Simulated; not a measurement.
# A CdSe/CdS heterostructure: alignment and tunnelling, part 5 of 5

Wanted: offsets, T(E) and decay with thickness for CdSe/CdS. The lead is CdSe zinc blende(111) and the layer set into it CdS zinc blende(111), on a common net of side 4.292 Å (-2.1 % and +2.2 % against typed lattice constants near PBE's). Layer spacings come from each crystal relaxed along the normal on that net, and the joins take bond lengths estimated from both crystals. The first steps treat the bulk crystals alone. r2SCAN has lattice constants of its own, so the true strain differs. A measured valence offset exists (0.42 eV, CdSe higher) and is compared at the end.

r2SCAN DFT, plane waves, PAW files (the session's first sound run).

So far. Step 14 (T(E) with relaxed joins, stack CdSe 10 / CdS 8, barrier …): At the listed wavevectors the lead's channels close after -0.52 eV and open again at +0.56 eV (grid energies). At +0.76 eV, 0.2 eV over the upper of these grid energies, the mean transmission is 0.97, and at -0.72 eV it is 0.49. In the worse lead the potential repeats within 50 meV, which the program flags as too much for a lead, so a field runs through the lead, as a polar stacking gives, or the lead is short.

### Step 16. A repeat with changed settings

This step: r2SCAN DFT, plane waves, PAW files; ballistic transmission by layer matching, the first crystal as both leads; changed: crystal.lattice = [[2.27122768, 0.0, 0.0], [-1.13561384, 1.96694087, 0.0], [0.0, 0.0, 11.20115357]].

System of this step: CdSe (10) / CdS (2). The cell holds 12 atoms: 5 Se, 6 Cd and 1 S. Cell: a = 2.271 Å, b = 2.271 Å, c = 11.201 Å, α = 90.0°, β = 90.0°, γ = 120.0°. Regions: 0: CdSe, 10 atoms (5 Se and 5 Cd); 1: CdS, 2 atoms (1 S and 1 Cd). The structure's axis is c.

This run repeats an earlier one, its twin (the barrier run, CdSe 10 / CdS 2), with one setting changed (crystal.lattice; files written aside). The setting was drawn as a possible misstep, on purpose. Where the input is shown as a difference, that is against the step before, not the twin.

File input.yaml:

```yaml
crystal:
  lattice:
    - [2.27122768, 0.0, 0.0]
    - [-1.13561384, 1.96694087, 0.0]
    - [0.0, 0.0, 11.20115357]
  atoms:
    - { symbol: Se, position: [0.0, 0.0, 0.0] }
    - { symbol: Cd, position: [0.3333333333, 0.6666666667, 0.0436475239] }
    - { symbol: Se, position: [0.3333333333, 0.6666666667, 0.1688592279] }
    - { symbol: Cd, position: [0.6666666667, 0.3333333333, 0.2125067518] }
    - { symbol: Se, position: [0.6666666667, 0.3333333333, 0.3377184557] }
    - { symbol: Cd, position: [0.0, 0.0, 0.3813659796] }
    - { symbol: Se, position: [0.0, 0.0, 0.5065776836] }
    - { symbol: Cd, position: [0.3333333333, 0.6666666667, 0.5502252075] }
    - { symbol: Se, position: [0.3333333333, 0.6666666667, 0.6754369114] }
    - { symbol: Cd, position: [0.6666666667, 0.3333333333, 0.7190844353] }
    - { symbol: S, position: [0.6666666667, 0.3333333333, 0.8385769465] }
    - { symbol: Cd, position: [0.0, 0.0, 0.8734210267] }
kpoints:
  mp_grid: { grid: [8, 8, 1] }
scf:
  occupations: { method: fermi_dirac, width: 0.02585 }
  max_iter: 120
hamiltonian:
  xc: r2scan
output:
  eigenvalues: true
  transmission:
    leads: [[4, 6]]
    kpoints: [[0.0, 0.0]]
    e_range: [-2.02, 2.48]
    de: 0.06
  write_potential: true
  write_density: true
  volumetric_format: npy
```

Started as:

```bash
> dft run input.yaml --threads 4 --pin off --max-ram 16384MiB --backend cpu --events-out ev --progress --plain --runs-dir out
```

Numbers of over 12 decimals in the logs are rounded to 6 here.

The program printed:

```text
[...]
Crystal: 12 atoms, lattice volume = 50.040 Å³
Basis set: ecut = 500 eV, 1211 PW (Γ), exchange–correlation on 72×72×360 points (64 copies of the dense FFT grid, shifted against one another)
Bands: 124, of which v1, the nominal top of the filled ones, is band 103 counted from 1 (102 counted from 0)
Symmetry: 6 space group operations
[...]
k-points: 10 of 64 (time reversal used)
[...]
SCF iter   1: F=—  HF=-76958.481942 eV  |F-HF|=—  |Δ(HF+E_count)|=         —  Δρ=7.21e-1  dr2=2.45e3  dr2_τ=4.77e1  ethr=1.77e-3  ⟨swp⟩=13.5  Hψ=7602  notcnv=0  defer=87
[...]
SCF iter  19: F=-76834.288398 eV  HF=-76834.288398 eV  |F-HF|=1.57e-9  |Δ(HF+E_count)|=   8.93e-9  Δρ=2.36e-6  dr2=2.55e-9  dr2_τ=2.45e-10  ethr=4.85e-11  ⟨swp⟩=22.1  Hψ=8379  notcnv=0
SCF 1 converged in 19 iterations: F = -76834.288398 eV  dr2 = 2.55e-9
[...]
transmission: 3 of 21 steps passed
transmission: 11 of 21 steps passed
transmission: 19 of 21 steps passed
transmission: 21 of 21 steps passed
SCF converged after 19 iterations
Free energy (F): -76834.288398 eV
[...]
Internal energy: -76834.278686 eV  (E = F + TS)
E sigma→0 (E₀):  -76834.283542 eV
Entropy (-TS):   -0.009712 eV (-0.809 meV/atom)
Fermi energy:    79.753319 eV
[...]
--- Band table (eV; the first three rows and the last of 10) ---
  k-point 0: bands = [... 99 lower, 79.7032, 79.7032, 80.4743, 80.4743, 80.6823, 81.3677, 81.3677, 81.6369, ... 17 higher]
  k-point 1: bands = [... 99 lower, 79.0123, 79.0155, 79.5549, 79.8561, 80.7022, 81.5631, 81.9874, 82.5933, ... 17 higher]
  k-point 2: bands = [... 99 lower, 78.5764, 80.0635, 80.4205, 80.6109, 81.0064, 82.2245, 82.7509, 83.8630, ... 17 higher]
  k-point 9: bands = [... 99 lower, 74.3516, 75.6828, 76.9298, 77.2440, 79.5851, 79.8351, 80.3567, 83.1714, ... 17 higher]
--- Transmission ---
  basis      : 43 plane waves across, 21 finite elements along
  points     : 1, as listed
[...]
crystal 0  : Cd1Se1, at the sites [4, 6], period 1.8914 Å, over 9.46 Å; its Hamiltonian steps by up to 48.4 meV: too much for a lead, lay more layers or, if its atoms are ordered, name the step of that order
[...]
channels       : 6.000000e0 a spin
[...]
junction   : crystal 0 to crystal 0, 4.03 to 13.34 Å
    transmission   : 4.386562e0 a spin
[...]
```

Wall time 16 s (4 threads of Arm Neoverse V1, shared host); peak memory 0.59 GiB; 61 s of CPU time.

Residual by cycle:

cycle, log10 residual and a bar from the least value:
```
        1        3.4 ##############################
        3        2.9 #############################
        4        1.4 #########################
        6        1.2 ########################
        8       -1.1 ###################
        9       -1.0 ###################
       11       -3.1 ##############
       12       -3.2 #############
       14       -4.3 ###########
       16       -4.8 #########
       17       -5.5 ########
       19       -8.6
```

The run finished. A setting was moved off its sound value on purpose, so it serves as a test and not as the result.

The fault put into the input: a lattice far too small (crystal.lattice).

The mean transmission between -2.02 and +2.48 eV is 3.46 against 0.708 in the twin: a factor of 4.9, at 0.40 times the CPU time.

Side by side:

```
                              quantity   this run  sound run  difference
                      free energy (eV)  -76834.29  -77914.73        1080
                     Fermi energy (eV)     79.753     7.4093        72.3
potential step in the lower lead (meV)       48.4       22.7        25.7
```

One result that differs is the potential step in the lower lead, 48.4 meV against 22.7 meV.

### Step 17. Results

| Item | Value |
| --- | --- |
| valence-band offset (barrier less lead) | -0.381 eV |
| conduction-band offset (barrier less lead) | -0.104 eV |
| valence-band offset, relaxed joins | -0.337 eV |
| conduction-band offset, relaxed joins | -0.0608 eV |

**Reading.** On joins as laid the valence offset is -0.38 eV and the conduction offset -0.10 eV. The gaps are staggered (type II): the layer blocks holes and collects electrons. The averaged potential climbs by up to 0.092 eV across a window, a built-in field, so the offset depends on where it is read. The offsets join the lowest edges, whatever their valley, so carriers of one wavevector can meet a higher barrier. On relaxed joins the offsets are -0.34 and -0.06 eV. The averaged potential varies inside a window by more than the smaller offset, so the type isn't settled. Experiment puts the valence edge of CdSe 0.42 eV above that of CdS (optical data on thin nanoplatelets, through their offsets to CdTe; On the Rational Design of Core/(Multi)-Crown Type-II Heteronanoplatelets, 2023). This run gives +0.34 eV, within 0.1 eV of it. Strain and layer thickness needn't match the sample's. r2SCAN still narrows gaps, if less than LDA and GGA do, and that error enters the offsets. The transmission is the mean over the listed wavevectors alone, without spin-orbit coupling.

[Logs are printed without paths, hosts, clocks, repeated set-up lines and the standing remarks that a program may print on its own settings, such as how far it seeks lower states.]

[Hosts, paths, dates, database ids (printed as entryN), source tags and the programs' standing remarks are cut or masked in the printed files.]
